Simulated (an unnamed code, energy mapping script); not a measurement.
# YNiO2 in the infinite layer structure: exchange couplings from total energies, part 2 of 3

Wanted: the magnetic order of YNiO2 in the infinite layer structure, its couplings and an estimate of its ordering temperature, by PBEsol+U (4.8 eV).

PBEsol with U = 4.8 eV on Ni d, ortho-atomic projectors, high accuracy preset; plane waves, U on orthogonalised atomic orbitals unless named otherwise, collinear spin, no spin–orbit coupling.

So far. Step 4 (Compensated +− start in cell A (8 atoms)): The run ends antiferromagnetic, 26.13 meV a magnetic atom above the parallel order of its cell (energies taken at zero occupation width, not the printed F). Step 5 (Run 3 (parallel; cell B, 8 atoms)): The run ends ferromagnetic. For each magnetic atom its energy differs from the parallel run of the first cell by 0.32 meV, an error that one common reference would have brought in.

### Step 6. Run 4 (compensated +−; cell B, 8 atoms)

This order reverses 0 of the 2 neighbours at 3.10 Å, 4 of the 4 neighbours at 3.93 Å and 8 of the 8 neighbours at 5.01 Å, counted for an average magnetic atom.

input.yaml

```yaml
crystal:
  lattice:
    - [0.0, 0.0, -3.103120039]
    - [3.932394766, 3.932394766, 0.0]
    - [3.932394766, -3.932394766, 0.0]
  atoms:
    - { symbol: "Y", position: [0.5, 0.5, 0.0] }
    - { symbol: "Y", position: [0.5, 0.0, 0.5] }
    - { symbol: Ni, position: [0.0, 0.0, 0.0], spin: 2.0 }
    - { symbol: Ni, position: [0.0, 0.5, 0.5], spin: -2.0 }
    - { symbol: O, position: [0.0, 0.25, 0.25] }
    - { symbol: O, position: [0.0, 0.75, 0.75] }
    - { symbol: O, position: [0.0, 0.25, 0.75] }
    - { symbol: O, position: [0.0, 0.75, 0.25] }
magnetization:
  spin_polarized: true
kpoints:
  mp_grid: { grid: [12, 7, 7] }
hamiltonian:
  xc: pbesol
  hubbard:
    sites:
      - { species: Ni, l: d, u_eff: 4.8 }
      - { site: 2, l: d, u_eff: 4.8, starting_ns: [{ spin: up, occupation_matrix: ni2_major }, { spin: down, occupation_matrix: ni2_minor }] }
      - { site: 3, l: d, u_eff: 4.8, starting_ns: [{ spin: up, occupation_matrix: ni2_minor }, { spin: down, occupation_matrix: ni2_major }] }
    projectors: ortho-atomic
    occupation_matrices:
      ni2_major:
        matrix:
          - [0.921, 0.0, 0.0, 0.0, 0.0]
          - [0.0, 0.979, 0.0, 0.0, 0.0]
          - [0.0, 0.0, 0.979, 0.0, 0.0]
          - [0.0, 0.0, 0.0, 0.935, 0.0]
          - [0.0, 0.0, 0.0, 0.0, 0.985]
      ni2_minor:
        matrix:
          - [0.88, 0.0, 0.0, 0.0, 0.0]
          - [0.0, 0.973, 0.0, 0.0, 0.0]
          - [0.0, 0.0, 0.973, 0.0, 0.0]
          - [0.0, 0.0, 0.0, 0.157, 0.0]
          - [0.0, 0.0, 0.0, 0.0, 0.982]
scf:
  occupations: { method: fermi_dirac, width: 0.05 }
output:
  eigenvalues: true
accuracy: high
```

Command:

```
> dft run input.yaml --threads 4 --pin off --max-ram 8192MiB --backend cpu --events-out ev --progress --plain --runs-dir out
```

Numbers of over 12 decimals in the logs are rounded to 6 here.

The program printed:

```text
[...]
Crystal: 8 atoms, lattice volume = 95.972 Å³
Basis set: ecut = 420 eV, 1879 PW (Γ)
Bands: 52, of which v1, the nominal top of the filled ones, is band 41 counted from 1 (40 counted from 0)
Symmetry: 16 space group operations
[...]
k-points: 70 of 588
[...]
Starting moments: Σ|m| = 4 μB on 2 of 8 sites
[...]
k-point 1 ↑: bands = [... 37 lower, 11.4921, 12.1426, 12.1761, 12.4327, 13.0567, 15.2430, 15.2746, 16.4106, ... 7 higher]
  k-point 2 ↑: bands = [... 37 lower, 11.4157, 12.0071, 12.1258, 12.5737, 13.3625, 14.8289, 15.9055, 16.6731, ... 7 higher]
  k-point 69 ↓: bands = [... 37 lower, 11.7193, 11.7840, 11.7945, 13.2416, 15.7700, 16.4995, 16.5660, 16.6199, ... 7 higher]
Occupation matrices written to <dir>
[key lines of the parts left out:]
SCF converged after 18 iterations
Magnetization: 0.0000 μB (41.0000 up, 41.0000 down)
Free energy (F): -21447.495588 eV
Fermi energy:    13.190544 eV
```

Run time: 15 s. Hardware: 4 threads of Arm Neoverse V2, shared host; peak memory 0.89 GiB.

The run ends antiferromagnetic, 5.74 meV a magnetic atom above the parallel order of its cell (energies taken at zero occupation width, not the printed F).

### Step 7. Run 5 (parallel; cell C, 8 atoms)

A new cell needs its own zero of energy.

This run holds the same structure in another cell (a 3.103 → 5.009 Å, b 5.561 → 5.009 Å, c 5.561 → 5.009 Å, α 90.0 → 103.4°, β 90.0 → 112.6°, γ 90.0 → 112.6°).

input.yaml

```yaml
crystal:
  lattice:
    - [3.932394766, 0.0, 3.103120039]
    - [0.0, -3.932394766, -3.103120039]
    - [0.0, 3.932394766, -3.103120039]
  atoms:
    - { symbol: "Y", position: [0.5, 0.25, 0.75] }
    - { symbol: "Y", position: [0.5, 0.75, 0.25] }
    - { symbol: Ni, position: [0.0, 0.5, 0.5], spin: 2.0 }
    - { symbol: Ni, position: [0.0, 0.0, 0.0], spin: 2.0 }
    - { symbol: O, position: [0.5, 0.75, 0.75] }
    - { symbol: O, position: [0.5, 0.25, 0.25] }
    - { symbol: O, position: [0.0, 0.25, 0.75] }
    - { symbol: O, position: [0.0, 0.75, 0.25] }
magnetization:
  spin_polarized: true
kpoints:
  mp_grid: { grid: [9, 9, 9] }
hamiltonian:
  xc: pbesol
  hubbard:
    sites:
      - { species: Ni, l: d, u_eff: 4.8 }
      - { site: 2, l: d, u_eff: 4.8, starting_ns: [{ spin: up, occupation_matrix: ni2_major }, { spin: down, occupation_matrix: ni2_minor }] }
      - { site: 3, l: d, u_eff: 4.8, starting_ns: [{ spin: up, occupation_matrix: ni2_major }, { spin: down, occupation_matrix: ni2_minor }] }
    projectors: ortho-atomic
    occupation_matrices:
      ni2_major:
        matrix:
          - [0.921, 0.0, 0.0, 0.0, 0.0]
          - [0.0, 0.979, 0.0, 0.0, 0.0]
          - [0.0, 0.0, 0.979, 0.0, 0.0]
          - [0.0, 0.0, 0.0, 0.935, 0.0]
          - [0.0, 0.0, 0.0, 0.0, 0.985]
      ni2_minor:
        matrix:
          - [0.88, 0.0, 0.0, 0.0, 0.0]
          - [0.0, 0.973, 0.0, 0.0, 0.0]
          - [0.0, 0.0, 0.973, 0.0, 0.0]
          - [0.0, 0.0, 0.0, 0.157, 0.0]
          - [0.0, 0.0, 0.0, 0.0, 0.982]
scf:
  occupations: { method: fermi_dirac, width: 0.05 }
output:
  eigenvalues: true
accuracy: high
```

The program printed:

```text
[...]
Crystal: 8 atoms, lattice volume = 95.972 Å³
Basis set: ecut = 420 eV, 1907 PW (Γ)
Bands: 52, of which v1, the nominal top of the filled ones, is band 41 counted from 1 (40 counted from 0)
Symmetry: 32 space group operations
[...]
k-points: 75 of 729
[...]
Starting moments: Σ|m| = 4 μB on 2 of 8 sites
[...]
k-point 1 ↑: bands = [... 37 lower, 11.4500, 11.6219, 11.6262, 11.8081, 13.0755, 13.2042, 14.3577, 15.1136, ... 7 higher]
  k-point 2 ↑: bands = [... 37 lower, 11.1703, 11.4783, 11.5147, 11.6852, 13.5894, 14.0345, 14.0782, 15.6981, ... 7 higher]
  k-point 74 ↓: bands = [... 37 lower, 12.2686, 12.2686, 12.3523, 15.5589, 15.8961, 16.8155, 17.0403, 17.1316, ... 7 higher]
Occupation matrices written to <dir>
[key lines of the parts left out:]
SCF converged after 20 iterations
Magnetization: 1.7735 μB (41.8868 up, 40.1132 down)
Free energy (F): -21447.511107 eV
Fermi energy:    13.714998 eV
```

Run time: 22 s. Hardware: 4 threads; peak memory 0.91 GiB.

The run ends ferromagnetic. For each magnetic atom its energy differs from the parallel run of the first cell by -1.60 meV, an error that one common reference would have brought in.

### Step 8. Order 6: compensated +−, cell C of 8 atoms

This order reverses 2 of the 2 neighbours at 3.10 Å, 4 of the 4 neighbours at 3.93 Å and 0 of the 8 neighbours at 5.01 Å, counted for an average magnetic atom.

input.yaml: that of step 7 with these lines changed.

```diff
@@ -9,3 +9,3 @@
     - { symbol: Ni, position: [0.0, 0.5, 0.5], spin: 2.0 }
-    - { symbol: Ni, position: [0.0, 0.0, 0.0], spin: 2.0 }
+    - { symbol: Ni, position: [0.0, 0.0, 0.0], spin: -2.0 }
     - { symbol: O, position: [0.5, 0.75, 0.75] }
@@ -24,3 +24,3 @@
       - { site: 2, l: d, u_eff: 4.8, starting_ns: [{ spin: up, occupation_matrix: ni2_major }, { spin: down, occupation_matrix: ni2_minor }] }
-      - { site: 3, l: d, u_eff: 4.8, starting_ns: [{ spin: up, occupation_matrix: ni2_major }, { spin: down, occupation_matrix: ni2_minor }] }
+      - { site: 3, l: d, u_eff: 4.8, starting_ns: [{ spin: up, occupation_matrix: ni2_minor }, { spin: down, occupation_matrix: ni2_major }] }
     projectors: ortho-atomic
```

The program printed:

```text
[...]
Crystal: 8 atoms, lattice volume = 95.972 Å³
Basis set: ecut = 420 eV, 1907 PW (Γ)
Bands: 52, of which v1, the nominal top of the filled ones, is band 41 counted from 1 (40 counted from 0)
Symmetry: 16 space group operations
[...]
k-points: 75 of 729
[...]
Starting moments: Σ|m| = 4 μB on 2 of 8 sites
[...]
k-point 1 ↑: bands = [... 37 lower, 12.0757, 12.0765, 12.3367, 12.4719, 13.0728, 13.4133, 15.2687, 16.2901, ... 7 higher]
  k-point 2 ↑: bands = [... 37 lower, 11.9483, 11.9872, 12.2658, 12.5812, 13.5857, 14.2315, 15.8165, 16.6201, ... 7 higher]
  k-point 74 ↓: bands = [... 37 lower, 12.2058, 12.2058, 12.2248, 12.4235, 15.4566, 16.8345, 16.9758, 17.0871, ... 7 higher]
Occupation matrices written to <dir>
[key lines of the parts left out:]
SCF converged after 16 iterations
Magnetization: 0.0000 μB (41.0000 up, 41.0000 down)
Free energy (F): -21447.498424 eV
Fermi energy:    12.961660 eV
```

Run time: 8 s. Hardware: 4 threads; peak memory 0.88 GiB; 31 s of CPU time.

The run ends antiferromagnetic, 5.22 meV a magnetic atom above the parallel order of its cell (energies taken at zero occupation width, not the printed F).

### Step 9. Order 7: parallel, cell D of 8 atoms

The parallel order again, as the reference for this cell.

This run holds the same structure in another cell (a 5.009 → 3.103 Å, b 5.009 → 3.932 Å, c 5.009 → 7.865 Å, α 103.4 → 90.0°, β 112.6 → 90.0°, γ 112.6 → 90.0°).

input.yaml

```yaml
crystal:
  lattice:
    - [0.0, 0.0, 3.103120039]
    - [3.932394766, 0.0, 0.0]
    - [0.0, 7.864789532, 0.0]
  atoms:
    - { symbol: "Y", position: [0.5, 0.5, 0.25] }
    - { symbol: "Y", position: [0.5, 0.5, 0.75] }
    - { symbol: Ni, position: [0.0, 0.0, 0.0], spin: 2.0 }
    - { symbol: Ni, position: [0.0, 0.0, 0.5], spin: 2.0 }
    - { symbol: O, position: [0.0, 0.5, 0.0] }
    - { symbol: O, position: [0.0, 0.5, 0.5] }
    - { symbol: O, position: [0.0, 0.0, 0.25] }
    - { symbol: O, position: [0.0, 0.0, 0.75] }
magnetization:
  spin_polarized: true
kpoints:
  mp_grid: { grid: [12, 9, 5] }
hamiltonian:
  xc: pbesol
  hubbard:
    sites:
      - { species: Ni, l: d, u_eff: 4.8 }
      - { site: 2, l: d, u_eff: 4.8, starting_ns: [{ spin: up, occupation_matrix: ni2_major }, { spin: down, occupation_matrix: ni2_minor }] }
      - { site: 3, l: d, u_eff: 4.8, starting_ns: [{ spin: up, occupation_matrix: ni2_major }, { spin: down, occupation_matrix: ni2_minor }] }
    projectors: ortho-atomic
    occupation_matrices:
      ni2_major:
        matrix:
          - [0.921, 0.0, 0.0, 0.0, 0.0]
          - [0.0, 0.979, 0.0, 0.0, 0.0]
          - [0.0, 0.0, 0.979, 0.0, 0.0]
          - [0.0, 0.0, 0.0, 0.935, 0.0]
          - [0.0, 0.0, 0.0, 0.0, 0.985]
      ni2_minor:
        matrix:
          - [0.88, 0.0, 0.0, 0.0, 0.0]
          - [0.0, 0.973, 0.0, 0.0, 0.0]
          - [0.0, 0.0, 0.973, 0.0, 0.0]
          - [0.0, 0.0, 0.0, 0.157, 0.0]
          - [0.0, 0.0, 0.0, 0.0, 0.982]
scf:
  occupations: { method: fermi_dirac, width: 0.05 }
output:
  eigenvalues: true
accuracy: high
```

The program printed:

```text
[...]
Crystal: 8 atoms, lattice volume = 95.972 Å³
Basis set: ecut = 420 eV, 1877 PW (Γ)
Bands: 52, of which v1, the nominal top of the filled ones, is band 41 counted from 1 (40 counted from 0)
Symmetry: 16 space group operations
[...]
k-points: 105 of 540
[...]
Starting moments: Σ|m| = 4 μB on 2 of 8 sites
[...]
k-point 1 ↑: bands = [... 37 lower, 10.6479, 10.8632, 11.3622, 11.4165, 11.9112, 13.0074, 14.0048, 15.1344, ... 7 higher]
  k-point 2 ↑: bands = [... 37 lower, 11.0186, 11.1518, 11.2737, 11.2892, 11.6586, 13.3084, 13.6868, 15.7576, ... 7 higher]
  k-point 104 ↓: bands = [... 37 lower, 11.9679, 12.7328, 12.8015, 13.7998, 14.5933, 16.5015, 16.5870, 17.3078, ... 7 higher]
Occupation matrices written to <dir>
[key lines of the parts left out:]
SCF converged after 20 iterations
Magnetization: 1.7736 μB (41.8868 up, 40.1132 down)
Free energy (F): -21447.507175 eV
Fermi energy:    13.718050 eV
```

Run time: 27 s. Hardware: 4 threads; peak memory 1.1 GiB.

The run ends ferromagnetic. For each magnetic atom its energy differs from the parallel run of the first cell by 1.27 meV, an error that one common reference would have brought in.

### Step 10. Order 8: compensated +−, cell D of 8 atoms

This order reverses 0 of the 2 neighbours at 3.10 Å, 2 of the 4 neighbours at 3.93 Å and 4 of the 8 neighbours at 5.01 Å, counted for an average magnetic atom.

input.yaml: that of step 9 with these lines changed.

```diff
@@ -9,3 +9,3 @@
     - { symbol: Ni, position: [0.0, 0.0, 0.0], spin: 2.0 }
-    - { symbol: Ni, position: [0.0, 0.0, 0.5], spin: 2.0 }
+    - { symbol: Ni, position: [0.0, 0.0, 0.5], spin: -2.0 }
     - { symbol: O, position: [0.0, 0.5, 0.0] }
@@ -24,3 +24,3 @@
       - { site: 2, l: d, u_eff: 4.8, starting_ns: [{ spin: up, occupation_matrix: ni2_major }, { spin: down, occupation_matrix: ni2_minor }] }
-      - { site: 3, l: d, u_eff: 4.8, starting_ns: [{ spin: up, occupation_matrix: ni2_major }, { spin: down, occupation_matrix: ni2_minor }] }
+      - { site: 3, l: d, u_eff: 4.8, starting_ns: [{ spin: up, occupation_matrix: ni2_minor }, { spin: down, occupation_matrix: ni2_major }] }
     projectors: ortho-atomic
```

The program printed:

```text
[...]
Crystal: 8 atoms, lattice volume = 95.972 Å³
Basis set: ecut = 420 eV, 1877 PW (Γ)
Bands: 52, of which v1, the nominal top of the filled ones, is band 41 counted from 1 (40 counted from 0)
Symmetry: 8 space group operations
[...]
k-points: 105 of 540
[...]
Starting moments: Σ|m| = 4 μB on 2 of 8 sites
[...]
k-point 1 ↑: bands = [... 37 lower, 11.1456, 11.2223, 11.6844, 12.2799, 13.0572, 13.9549, 15.2584, 15.9384, ... 7 higher]
  k-point 2 ↑: bands = [... 37 lower, 11.2220, 11.4862, 11.5006, 12.0843, 13.3283, 13.6806, 15.6813, 16.0376, ... 7 higher]
  k-point 104 ↓: bands = [... 37 lower, 11.9768, 12.0274, 12.9312, 13.4571, 13.7851, 14.5951, 16.4630, 16.6971, ... 7 higher]
Occupation matrices written to <dir>
[key lines of the parts left out:]
SCF converged after 16 iterations
Magnetization: 0.0000 μB (41.0000 up, 41.0000 down)
Free energy (F): -21447.455771 eV
Fermi energy:    13.351327 eV
```

It took 12 s on 4 threads; peak memory 1.1 GiB; 47 s of CPU time.

The run ends antiferromagnetic, 25.64 meV a magnetic atom above the parallel order of its cell (energies taken at zero occupation width, not the printed F).

### Step 11. Order 9: parallel, cell E of 8 atoms

The parallel order again, as the reference for this cell.

This run holds the same structure in another cell (a 3.103 → 3.932 Å, c 7.865 → 6.206 Å).

input.yaml

```yaml
crystal:
  lattice:
    - [3.932394766, 0.0, 0.0]
    - [0.0, 3.932394766, 0.0]
    - [0.0, 0.0, 6.206240078]
  atoms:
    - { symbol: "Y", position: [0.5, 0.5, 0.25] }
    - { symbol: "Y", position: [0.5, 0.5, 0.75] }
    - { symbol: Ni, position: [0.0, 0.0, 0.0], spin: 2.0 }
    - { symbol: Ni, position: [0.0, 0.0, 0.5], spin: 2.0 }
    - { symbol: O, position: [0.5, 0.0, 0.0] }
    - { symbol: O, position: [0.5, 0.0, 0.5] }
    - { symbol: O, position: [0.0, 0.5, 0.0] }
    - { symbol: O, position: [0.0, 0.5, 0.5] }
magnetization:
  spin_polarized: true
kpoints:
  mp_grid: { grid: [9, 9, 6] }
hamiltonian:
  xc: pbesol
  hubbard:
    sites:
      - { species: Ni, l: d, u_eff: 4.8 }
      - { site: 2, l: d, u_eff: 4.8, starting_ns: [{ spin: up, occupation_matrix: ni2_major }, { spin: down, occupation_matrix: ni2_minor }] }
      - { site: 3, l: d, u_eff: 4.8, starting_ns: [{ spin: up, occupation_matrix: ni2_major }, { spin: down, occupation_matrix: ni2_minor }] }
    projectors: ortho-atomic
    occupation_matrices:
      ni2_major:
        matrix:
          - [0.921, 0.0, 0.0, 0.0, 0.0]
          - [0.0, 0.979, 0.0, 0.0, 0.0]
          - [0.0, 0.0, 0.979, 0.0, 0.0]
          - [0.0, 0.0, 0.0, 0.935, 0.0]
          - [0.0, 0.0, 0.0, 0.0, 0.985]
      ni2_minor:
        matrix:
          - [0.88, 0.0, 0.0, 0.0, 0.0]
          - [0.0, 0.973, 0.0, 0.0, 0.0]
          - [0.0, 0.0, 0.973, 0.0, 0.0]
          - [0.0, 0.0, 0.0, 0.157, 0.0]
          - [0.0, 0.0, 0.0, 0.0, 0.982]
scf:
  occupations: { method: fermi_dirac, width: 0.05 }
output:
  eigenvalues: true
accuracy: high
```

The program printed:

```text
[...]
Crystal: 8 atoms, lattice volume = 95.972 Å³
Basis set: ecut = 420 eV, 1877 PW (Γ)
Bands: 52, of which v1, the nominal top of the filled ones, is band 41 counted from 1 (40 counted from 0)
Symmetry: 32 space group operations
[...]
k-points: 60 of 486
[...]
Starting moments: Σ|m| = 4 μB on 2 of 8 sites
[...]
k-point 1 ↑: bands = [... 37 lower, 10.1979, 10.2562, 10.4531, 10.4531, 11.3545, 13.1414, 15.0544, 16.6425, ... 7 higher]
  k-point 2 ↑: bands = [... 37 lower, 10.2104, 10.4153, 10.4153, 10.5529, 11.1570, 13.8409, 15.5867, 15.8355, ... 7 higher]
  k-point 59 ↓: bands = [... 37 lower, 12.1569, 12.1630, 12.1630, 15.5729, 15.5729, 16.8547, 16.8547, 17.3994, ... 7 higher]
Occupation matrices written to <dir>
[key lines of the parts left out:]
SCF converged after 20 iterations
Magnetization: 1.7456 μB (41.8728 up, 40.1272 down)
Free energy (F): -21447.509709 eV
Fermi energy:    13.742244 eV
```

Wall time 19 s (4 threads); peak memory 0.8 GiB; 74 s of CPU time.

The run ends ferromagnetic. For each magnetic atom its energy differs from the parallel run of the first cell by -0.59 meV, an error that one common reference would have brought in.

[end of part 2 of 3]

[Logs and program files are shortened in this print: banners, set-up blocks, solver, clock and traceback lines can be left out without a mark of their own.]

[Logs are printed without paths, hosts, clocks, repeated set-up lines and the standing remarks that a program may print on its own settings, such as how far it seeks lower states.]

[Hosts, paths, dates, database ids (printed as entryN), source tags and the programs' standing remarks are cut or masked in the printed files.]

[Where a cell is said to come from a database of computed structures, the database is the Materials Project.]
